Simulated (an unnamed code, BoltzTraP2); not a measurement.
## KLiCl2 (invented, CuAu-ordered zincblende type): deformation potentials from strained cells

Aim: how do the band edges of KLiCl2 (invented, CuAu-ordered zincblende type) move and split under small strains? The cell was relaxed beforehand at this level; its volume lies 4.4 % under that of the starting entry.

Method: DFT PBEsol, scalar-relativistic, plane waves, PAW, in the unnamed code.

**1. The structure**

It takes space group P-4m2 (No. 115, tetragonal). The conventional cell has a = 4.318 Å, b = 4.318 Å, c = 6.280 Å, α = 90.00°, β = 90.00°, γ = 90.00°. Li has 4 Cl at 2.43 Å nearest. Nearest to K lie 4 Cl at 2.95 Å. Cl has 2 Li at 2.43 Å and 2 K at 2.95 Å nearest. Farther neighbours and most contacts between anions are not listed.

As a file:

```cif
data_structure
_symmetry_space_group_name_H-M 'P 1'
_symmetry_Int_Tables_number 1
_cell_length_a 4.3175
_cell_length_b 4.3175
_cell_length_c 6.2797
_cell_angle_alpha 90.000
_cell_angle_beta 90.000
_cell_angle_gamma 90.000
_cell_volume 117.06
loop_
_atom_site_label
_atom_site_type_symbol
_atom_site_fract_x
_atom_site_fract_y
_atom_site_fract_z
_atom_site_occupancy
Li1 Li 0.00000 0.00000 0.00000 1
K2 K 0.50000 0.50000 0.50000 1
Cl3 Cl 0.00000 0.50000 0.17895 1
Cl4 Cl 0.50000 0.00000 0.82105 1
```

**2. Tighter thresholds**

The runs that follow take small differences, which need a base closer to rest than an ordinary relaxation gives.

input.yaml reads:

```yaml
crystal:
  lattice:
    - [4.3175165306, 0.0, 0.0]
    - [0.0, 4.3175165306, 0.0]
    - [0.0, 0.0, 6.2796532597]
  atoms:
    - { symbol: Li, position: [0.0, 0.0, 0.0] }
    - { symbol: K, position: [0.5, 0.5, 0.5] }
    - { symbol: Cl, position: [0.0, 0.5, 0.1789535641] }
    - { symbol: Cl, position: [0.5, 0.0, 0.8210464359] }
kpoints:
  mp_grid: { grid: [6, 6, 4] }
hamiltonian:
  xc: pbesol
scf:
  occupations: { method: fixed }
output:
  forces: true
  stress: true
  eigenvalues: true
relax:
  adjacent_minimum: "off"
  f_tol: 0.001
  max_steps: 60
  cell: { stress_tol: 0.01 }
```

Launch:

```console
> dft run input.yaml --threads 2 --pin off --max-ram 5120MiB --backend cpu --events-out ev --progress --plain --runs-dir out
```

Numbers of over 12 decimals in the logs are rounded to 6 here.

The log of the run:

```text
Engine: dft, aarch64-unknown-linux-gnu
Pseudopotentials: kind: paw
Pseudopotential: Li, paw, valence charge 3, recommended cutoff 420 eV (normal), Li.paw
Pseudopotential: K, paw, valence charge 9, recommended cutoff 420 eV (normal), K.paw
Pseudopotential: Cl, paw, valence charge 7, recommended cutoff 420 eV (normal), Cl.paw
Functional definition: PBEsol
  exchange = pbesol_x
[...]
F+E_penalty+E_count = -3847.77536582 eV   max|allowed force component| = 2.950e-5 eV/Å   (the final SCF, on the basis selected at the relaxed cell)
  cell:  # Å, volume = 116.8457 Å³
    - [4.295899, 0, 0]
    - [0, 4.295899, 0.0]
    - [0, 0.0, 6.331469]
  atoms:
    - { symbol: Li, position: [0, 0, 0] }
    - { symbol: K, position: [0.5, 0.5, 0.500000] }
    - { symbol: Cl, position: [0, 0.5, 0.179976] }
    - { symbol: Cl, position: [0.5, 0, 0.820024] }
[key lines of the parts left out:]
SCF converged after 5 iterations
Free energy (F): -3847.775366 eV
Fermi energy:    -0.234460 eV
P = ⅓ Tr σ = 0.0001 GPa (0.001 kbar)
```

Wall time 20 s (2 threads of Arm Neoverse V2, shared host); peak memory 0.36 GiB; 39 s of CPU time.

The steps of the relaxation:

```
step  energy less that of the first step (eV)  largest force component (eV/Å)  pressure (GPa)  volume (Å³)
   1                                   0.0000                          0.0001           -0.02       117.06
   2                                   0.0000                          0.0002           -0.01       116.98
   3                                  -0.0001                          0.0013            0.02       116.75
   4                                  -0.0001                          0.0000            0.02       116.72
   5                                  -0.0001                          0.0016            0.01       116.79
   6                                  -0.0001                          0.0012            0.00       116.84
   7                                  -0.0001                          0.0000            0.00       116.85
  8*                                  -0.0001                          0.0000            0.00       116.85
```

Relaxation steps marked * repeat the geometry before them on a plane-wave basis chosen anew for their cell, so energy and pressure can jump there.

The run keeps the 8 symmetry operations that it works with, so distortions that break them were not tested.

```
conventional cell, symmetrised  before  after  change
                         a (Å)   4.318  4.296  -0.5 %
                         b (Å)   4.318  4.296  -0.5 %
                         c (Å)   6.280  6.331  +0.8 %
              volume (Å³/atom)   29.26  29.21  -0.2 %
```

Final coordinates:

```xyz
4
Lattice="4.2959 0.0000 0.0000 0.0000 4.2959 0.0000 0.0000 0.0000 6.3315" Properties=species:S:1:pos:R:3 pbc="T T T"
Li    0.0000    0.0000    0.0000
K     2.1479    2.1479    3.1657
Cl    0.0000    2.1479    1.1395
Cl    2.1479    0.0000    5.1920
```

This step gave:

```
free energy                         : -3847.7754 eV
pressure                            : 1.16e-4 GPa
energy per atom                     : -961.9438 eV
volume per atom                     : 29.21 Å³
VBM k                               : -0.5, -0.5, 0
CBM k                               : 0, 0, 0
gap on the ground-state mesh        : 4.719 eV
direct gap on the ground-state mesh : 4.795 eV
```

The cell shrank by 0.2 % in volume. From the first step to the last the energy fell by 0.000 eV, across changes of basis, and the largest move was 0.006 Å (Cl4 and 1 other atom alike).

**3. Curvature at the band edges**

The curvature is taken from levels at small steps around each extremum, in 13 directions and at two step lengths.

input.yaml reads:

```yaml
crystal:
  lattice:
    - [4.2958992969, 0.0, 0.0]
    - [0.0, 4.2958992969, 0.0]
    - [0.0, 0.0, 6.3314690838]
  atoms:
    - { symbol: Li, position: [0.0, 0.0, 0.0] }
    - { symbol: K, position: [0.5, 0.5, 0.5] }
    - { symbol: Cl, position: [0.0, 0.5, 0.1799763204] }
    - { symbol: Cl, position: [0.5, 0.0, 0.8200236796] }
kpoints:
  mp_grid: { grid: [6, 6, 4] }
hamiltonian:
  xc: pbesol
scf:
  occupations: { method: gaussian, width: 0.01 }
  n_extra_bands: 10
output:
  eigenvalues: true
  eigenstates:
    kpoints:
      - [0.0, 0.0, 0.0]
      - [0.005469709, 0.0, 0.0]
      - [0.0, 0.005469709, 0.0]
      - [0.0, 0.0, 0.008061477]
      - [0.003867668, 0.003867668, 0.0]
      - [0.003867668, -0.003867668, 0.0]
      - [0.003867668, 0.0, 0.005700325]
      - [0.003867668, 0.0, -0.005700325]
      [... 151 more points cut here ...]
checkpoint:
  read: start.run
  write: ck
  compress: false
  write_wavefunctions: false
  write_every: 100000
```

The log of the run:

```text
Warning: checkpoint.read: basis.xc_grid differs: saved 2, current 1 (points along each axis for each point of the dense box; where the key is left out runs that use forces, runs that use the stress, dielectric runs by a finite field, finite-displacement phonons, runs of phonons.displacement_patterns under a GGA or a meta-GGA, phonons by method: dfpt, dielectric runs by the response, runs on support functions, runs on [...]
[...]
--- Band table (eV; the first three rows and the last of 30) ---
  k-point 0: bands = [... 9 lower, -1.0713, -0.4969, -0.3103, -0.3103, 4.4850, 5.9226, 7.5853, 9.5493, ... 6 higher]
  k-point 1: bands = [... 9 lower, -1.0959, -0.6536, -0.2820, -0.2820, 4.8917, 6.1405, 7.5183, 9.1694, ... 6 higher]
  k-point 2: bands = [... 9 lower, -1.1190, -0.8592, -0.2553, -0.2553, 5.4774, 6.3246, 7.3053, 8.5713, ... 6 higher]
  k-point 29: bands = [... 9 lower, -1.0990, -0.8489, -0.8489, -0.5331, 6.8390, 6.8514, 6.8514, 9.9062, ... 6 higher]
[key lines of the parts left out:]
SCF converged after 3 iterations
Free energy (F): -3847.775422 eV
Fermi energy:    2.125302 eV
```

Elapsed: 15 s, on 2 threads; peak memory 0.45 GiB; 29 s of CPU time.

This step gave:

| Item | Value |
| --- | --- |
| energy per atom | -961.9439 eV |
| gap | 4.719 eV |
| least direct gap at the extrema | 4.795 eV |

Principal masses from central differences at 0.008 and 0.03 1/Å; none where several bands meet, where no mass tensor could be fitted or where the gap at the point is too small for a parabola. Band extrema:

```
      band     point      k1      k2    k3  valleys in the zone  degeneracy  E - E_VBM (eV)  direct gap there (eV)  m1 (m_e)  m2 (m_e)  m3 (m_e)  DOS mass of one valley (m_e)  conductivity mass (m_e)  non-parabolicity (1/eV)
conduction         Γ       0       0     0                    1           1           4.719                  4.795      0.52     0.543     0.543                         0.535                    0.535                        -
   valence  Γ-M 0.82  0.4096  0.4096     0                    4           1               0                  6.604      2.09      24.8      63.6                          14.9                     5.62                        -
   valence         Z       0       0  -0.5                    1           2         -0.0217                  5.733         -         -         -                             -                        -                        -
```

The refined gap is 4.719 eV, within a few meV of the value on the ground-state mesh.

**4. Strained cell: uniform, +0.5 %**

Uniform scaling of the cell gives the volume potentials and the stiffness against it.

The cell differs from the one that the last finished run ended in (a 4.296 → 4.317 Å, b 4.296 → 4.317 Å, c 6.331 → 6.363 Å).

input.yaml reads:

```yaml
crystal:
  lattice:
    - [4.3173787934, 0.0, 0.0]
    - [0.0, 4.3173787934, 0.0]
    - [0.0, 0.0, 6.3631264292]
  atoms:
    - { symbol: Li, position: [0.0, 0.0, 0.0] }
    - { symbol: K, position: [0.5, 0.5, 0.5] }
    - { symbol: Cl, position: [0.0, 0.5, 0.1799763204] }
    - { symbol: Cl, position: [0.5, 0.0, 0.8200236796] }
kpoints:
  mp_grid: { grid: [4, 4, 4] }
hamiltonian:
  xc: pbesol
scf:
  occupations: { method: gaussian, width: 0.01 }
  n_extra_bands: 7
output:
  forces: true
  stress: true
  eigenvalues: true
  eigenstates:
    kpoints:
      - [0.0, 0.0, 0.0]
      - [-0.409578825, -0.409578825, 0.0]
      - [-0.409578825, 0.409578825, 0.0]
  write_potential: true
  volumetric_format: npy
relax:
  adjacent_minimum: "off"
  f_tol: 0.002
  max_steps: 30
```

The log of the run:

```text
[...]
k-point 17: bands = [... 9 lower, -1.1636, -0.9246, -0.9246, -0.6171, 6.7458, 6.7538, 6.7538, 9.7790, ... 3 higher]
--- Relaxed structure (2 steps of the walk, 2 accepted, 0 SCFs on fresh bases) ---
  F+E_penalty+E_count = -3847.77383546 eV   max|allowed force component| = 1.325e-3 eV/Å
  atoms:
    - { symbol: Li, position: [0, 0.0, 0.0] }
    - { symbol: K, position: [0.5, 0.5, 0.5] }
    - { symbol: Cl, position: [0, 0.5, 0.180473] }
    - { symbol: Cl, position: [0.5, 0.0, 0.819527] }
[key lines of the parts left out:]
SCF converged after 4 iterations
Free energy (F): -3847.773835 eV
Fermi energy:    2.022717 eV
P = ⅓ Tr σ = -0.2523 GPa (-2.523 kbar)
```

Elapsed: 3.8 s, on 2 threads; peak memory 0.34 GiB.

No atom moved by 0.005 Å in the relaxation.

A gap read on the k-mesh alone can miss the band edges.

From the run's Fermi level; bands 1 to 13 are filled. Levels at the listed points:

```
     k1       k2  k3  band 11 (eV)  band 12 (eV)  band 13 (eV)  band 14 (eV)  band 15 (eV)  band 16 (eV)
      0        0   0        -2.603        -2.421        -2.421         2.351         3.817         5.464
-0.4096  -0.4096   0        -2.946        -2.838         -2.35         4.251          4.61         4.916
-0.4096   0.4096   0        -2.946        -2.838         -2.35         4.251          4.61         4.916
```

The pressure is -0.25 GPa.

**5. Strained cell: uniform, -0.5 %**

The same strain reversed: the difference of the two runs gives the linear term.

The cell differs from the one that the last finished run ended in (a 4.317 → 4.274 Å, b 4.317 → 4.274 Å, c 6.363 → 6.300 Å).

input.yaml, as its differences from that of step 4:

```diff
@@ -2,5 +2,5 @@
   lattice:
-    - [4.3173787934, 0.0, 0.0]
-    - [0.0, 4.3173787934, 0.0]
-    - [0.0, 0.0, 6.3631264292]
+    - [4.2744198004, 0.0, 0.0]
+    - [0.0, 4.2744198004, 0.0]
+    - [0.0, 0.0, 6.2998117384]
   atoms:
```

The log of the run:

```text
[...]
Crystal: 4 atoms, lattice volume = 115.102 Å³
Basis set: ecut = 420 eV, 2237 PW (Γ), exchange–correlation on 60×60×90 points (8 copies of the dense FFT grid, shifted against one another)
Bands: 20, of which v1, the nominal top of the filled ones, is band 13 counted from 1 (12 counted from 0)
Symmetry: 8 space group operations
[...]
k-point 17: bands = [... 9 lower, -1.0326, -0.7710, -0.7710, -0.4465, 6.9339, 6.9504, 6.9504, 10.0360, ... 3 higher]
--- Relaxed structure (2 steps of the walk, 2 accepted, 0 SCFs on fresh bases) ---
  F+E_penalty+E_count = -3847.77377232 eV   max|allowed force component| = 1.172e-3 eV/Å
  atoms:
    - { symbol: Li, position: [0, 0.0, 0] }
    - { symbol: K, position: [0.500000, 0.500000, 0.5] }
    - { symbol: Cl, position: [0, 0.500000, 0.179466] }
    - { symbol: Cl, position: [0.500000, 0.0, 0.820534] }
[key lines of the parts left out:]
SCF converged after 4 iterations
Free energy (F): -3847.773772 eV
Fermi energy:    2.230441 eV
P = ⅓ Tr σ = 0.2725 GPa (2.725 kbar)
```

The job ended after 3.6 s (2 threads; peak memory 0.34 GiB).

No atom moved by 0.005 Å in the relaxation.

From the run's Fermi level; bands 1 to 13 are filled. Levels at the listed points:

```
     k1       k2  k3  band 11 (eV)  band 12 (eV)  band 13 (eV)  band 14 (eV)  band 15 (eV)  band 16 (eV)
      0        0   0        -2.641        -2.451        -2.451         2.368         3.776         5.455
-0.4096  -0.4096   0        -3.001        -2.884        -2.368         4.238          4.61         4.897
-0.4096   0.4096   0        -3.001        -2.884        -2.368         4.238          4.61         4.897
```

The pressure is 0.27 GPa.

**6. Strained cell: along x, +0.5 %**

A stretch along x gives the potentials and stresses for that axis.

The cell differs from the one that the last finished run ended in (a 4.274 → 4.317 Å, b 4.274 → 4.296 Å, c 6.300 → 6.331 Å).

input.yaml, as its differences from that of step 5:

```diff
@@ -2,5 +2,5 @@
   lattice:
-    - [4.2744198004, 0.0, 0.0]
-    - [0.0, 4.2744198004, 0.0]
-    - [0.0, 0.0, 6.2998117384]
+    - [4.3173787934, 0.0, 0.0]
+    - [0.0, 4.2958992969, 0.0]
+    - [0.0, 0.0, 6.3314690838]
   atoms:
```

The log of the run:

```text
[...]
Crystal: 4 atoms, lattice volume = 117.430 Å³
Basis set: ecut = 420 eV, 2293 PW (Γ), exchange–correlation on 60×60×90 points (8 copies of the dense FFT grid, shifted against one another)
Bands: 20, of which v1, the nominal top of the filled ones, is band 13 counted from 1 (12 counted from 0)
Symmetry: 4 space group operations
[...]
k-point 26: bands = [... 9 lower, -1.1219, -0.8792, -0.8680, -0.5582, 6.8096, 6.8200, 6.8250, 9.8588, ... 3 higher]
--- Relaxed structure (4 steps of the walk, 4 accepted, 0 SCFs on fresh bases) ---
  F+E_penalty+E_count = -3847.77502550 eV   max|allowed force component| = 3.462e-4 eV/Å
  atoms:
    - { symbol: Li, position: [0.0, 0.0, -0.000282188] }
    - { symbol: K, position: [0.5, 0.5, 0.499452] }
    - { symbol: Cl, position: [0.0, 0.5, 0.180373] }
    - { symbol: Cl, position: [0.5, 0.0, 0.820457] }
[key lines of the parts left out:]
SCF converged after 4 iterations
Free energy (F): -3847.775025 eV
Fermi energy:    2.092774 eV
P = ⅓ Tr σ = -0.0832 GPa (-0.832 kbar)
```

Run time: 9.2 s. Hardware: 2 threads; peak memory 0.36 GiB; 18 s of CPU time.

Hardly anything moved in the relaxation; the energy changed by under 0.2 meV an atom.

From the run's Fermi level; bands 1 to 13 are filled. Levels at the listed points:

```
     k1       k2  k3  band 11 (eV)  band 12 (eV)  band 13 (eV)  band 14 (eV)  band 15 (eV)  band 16 (eV)
      0        0   0        -2.618        -2.441        -2.425         2.356         3.803         5.462
-0.4096  -0.4096   0        -2.966        -2.853        -2.355         4.246         4.608         4.911
-0.4096   0.4096   0        -2.966        -2.853        -2.355         4.246         4.608         4.911
```

**7. Strained cell: along x, -0.5 %**

The opposite sign, so that central differences cancel the even orders.

The cell differs from the one that the last finished run ended in (a 4.317 → 4.274 Å).

input.yaml, as its differences from that of step 6:

```diff
@@ -2,3 +2,3 @@
   lattice:
-    - [4.3173787934, 0.0, 0.0]
+    - [4.2744198004, 0.0, 0.0]
     - [0.0, 4.2958992969, 0.0]
```

The log of the run:

```text
[...]
Crystal: 4 atoms, lattice volume = 116.261 Å³
Basis set: ecut = 420 eV, 2253 PW (Γ), exchange–correlation on 60×60×90 points (8 copies of the dense FFT grid, shifted against one another)
Bands: 20, of which v1, the nominal top of the filled ones, is band 13 counted from 1 (12 counted from 0)
Symmetry: 4 space group operations
[...]
k-point 26: bands = [... 9 lower, -1.0755, -0.8291, -0.8180, -0.5074, 6.8685, 6.8778, 6.8824, 9.9523, ... 3 higher]
--- Relaxed structure (4 steps of the walk, 4 accepted, 0 SCFs on fresh bases) ---
  F+E_penalty+E_count = -3847.77501118 eV   max|allowed force component| = 3.116e-4 eV/Å
  atoms:
    - { symbol: Li, position: [0.0, 0.0, 0.000304712] }
    - { symbol: K, position: [0.5, 0.5, 0.500544] }
    - { symbol: Cl, position: [0.0, 0.5, 0.179569] }
    - { symbol: Cl, position: [0.5, 0.0, 0.819583] }
[key lines of the parts left out:]
SCF converged after 4 iterations
Free energy (F): -3847.775011 eV
Fermi energy:    2.158112 eV
P = ⅓ Tr σ = 0.0865 GPa (0.865 kbar)
```

Elapsed: 9 s, on 2 threads; peak memory 0.36 GiB; 18 s of CPU time.

Hardly anything moved in the relaxation; the energy changed by under 0.2 meV an atom.

From the run's Fermi level; bands 1 to 13 are filled. Levels at the listed points:

```
     k1       k2  k3  band 11 (eV)  band 12 (eV)  band 13 (eV)  band 14 (eV)  band 15 (eV)  band 16 (eV)
      0        0   0        -2.626        -2.446        -2.429         2.364         3.791         5.458
-0.4096  -0.4096   0        -2.982        -2.868        -2.362         4.244         4.612         4.902
-0.4096   0.4096   0        -2.982        -2.868        -2.362         4.244         4.612         4.902
```

**8. Strained cell: along z, +0.5 %**

A stretch along z gives the potentials and stresses for that axis.

The cell differs from the one that the last finished run ended in (a 4.274 → 4.296 Å, c 6.331 → 6.363 Å).

input.yaml, as its differences from that of step 7:

```diff
@@ -2,5 +2,5 @@
   lattice:
-    - [4.2744198004, 0.0, 0.0]
+    - [4.2958992969, 0.0, 0.0]
     - [0.0, 4.2958992969, 0.0]
-    - [0.0, 0.0, 6.3314690838]
+    - [0.0, 0.0, 6.3631264292]
   atoms:
```

The log of the run:

```text
[...]
Crystal: 4 atoms, lattice volume = 117.430 Å³
Basis set: ecut = 420 eV, 2285 PW (Γ), exchange–correlation on 60×60×90 points (8 copies of the dense FFT grid, shifted against one another)
Bands: 20, of which v1, the nominal top of the filled ones, is band 13 counted from 1 (12 counted from 0)
Symmetry: 8 space group operations
[...]
k-point 17: bands = [... 9 lower, -1.1178, -0.8753, -0.8753, -0.5670, 6.8037, 6.8109, 6.8109, 9.8716, ... 3 higher]
--- Relaxed structure (2 steps of the walk, 2 accepted, 0 SCFs on fresh bases) ---
  F+E_penalty+E_count = -3847.77503375 eV   max|allowed force component| = 1.380e-3 eV/Å
  atoms:
    - { symbol: Li, position: [0, 0.0, 0] }
    - { symbol: K, position: [0.5, 0.5, 0.5] }
    - { symbol: Cl, position: [0, 0.5, 0.180501] }
    - { symbol: Cl, position: [0.5, 0.0, 0.819499] }
[key lines of the parts left out:]
SCF converged after 4 iterations
Free energy (F): -3847.775034 eV
Fermi energy:    2.087055 eV
P = ⅓ Tr σ = -0.0909 GPa (-0.909 kbar)
```

Elapsed: 3.7 s, on 2 threads; peak memory 0.34 GiB; 7.1 s of CPU time.

From the run's Fermi level; bands 1 to 13 are filled. Levels at the listed points:

```
     k1       k2  k3  band 11 (eV)  band 12 (eV)  band 13 (eV)  band 14 (eV)  band 15 (eV)  band 16 (eV)
      0        0   0        -2.611        -2.425        -2.425         2.359         3.805         5.461
-0.4096  -0.4096   0        -2.962        -2.852        -2.357          4.25         4.614         4.907
-0.4096   0.4096   0        -2.962        -2.852        -2.357          4.25         4.614         4.907
```

(Part 1 of 2 ends here.)

[Launcher and loader lines and one remark on files are left out of these logs.]

[Logs are printed without paths, hosts, clocks, repeated set-up lines and the standing remarks that a program may print on its own settings, such as how far it seeks lower states.]

[Hosts, paths, dates, database ids (printed as entryN), source tags and the programs' standing remarks are cut or masked in the printed files.]
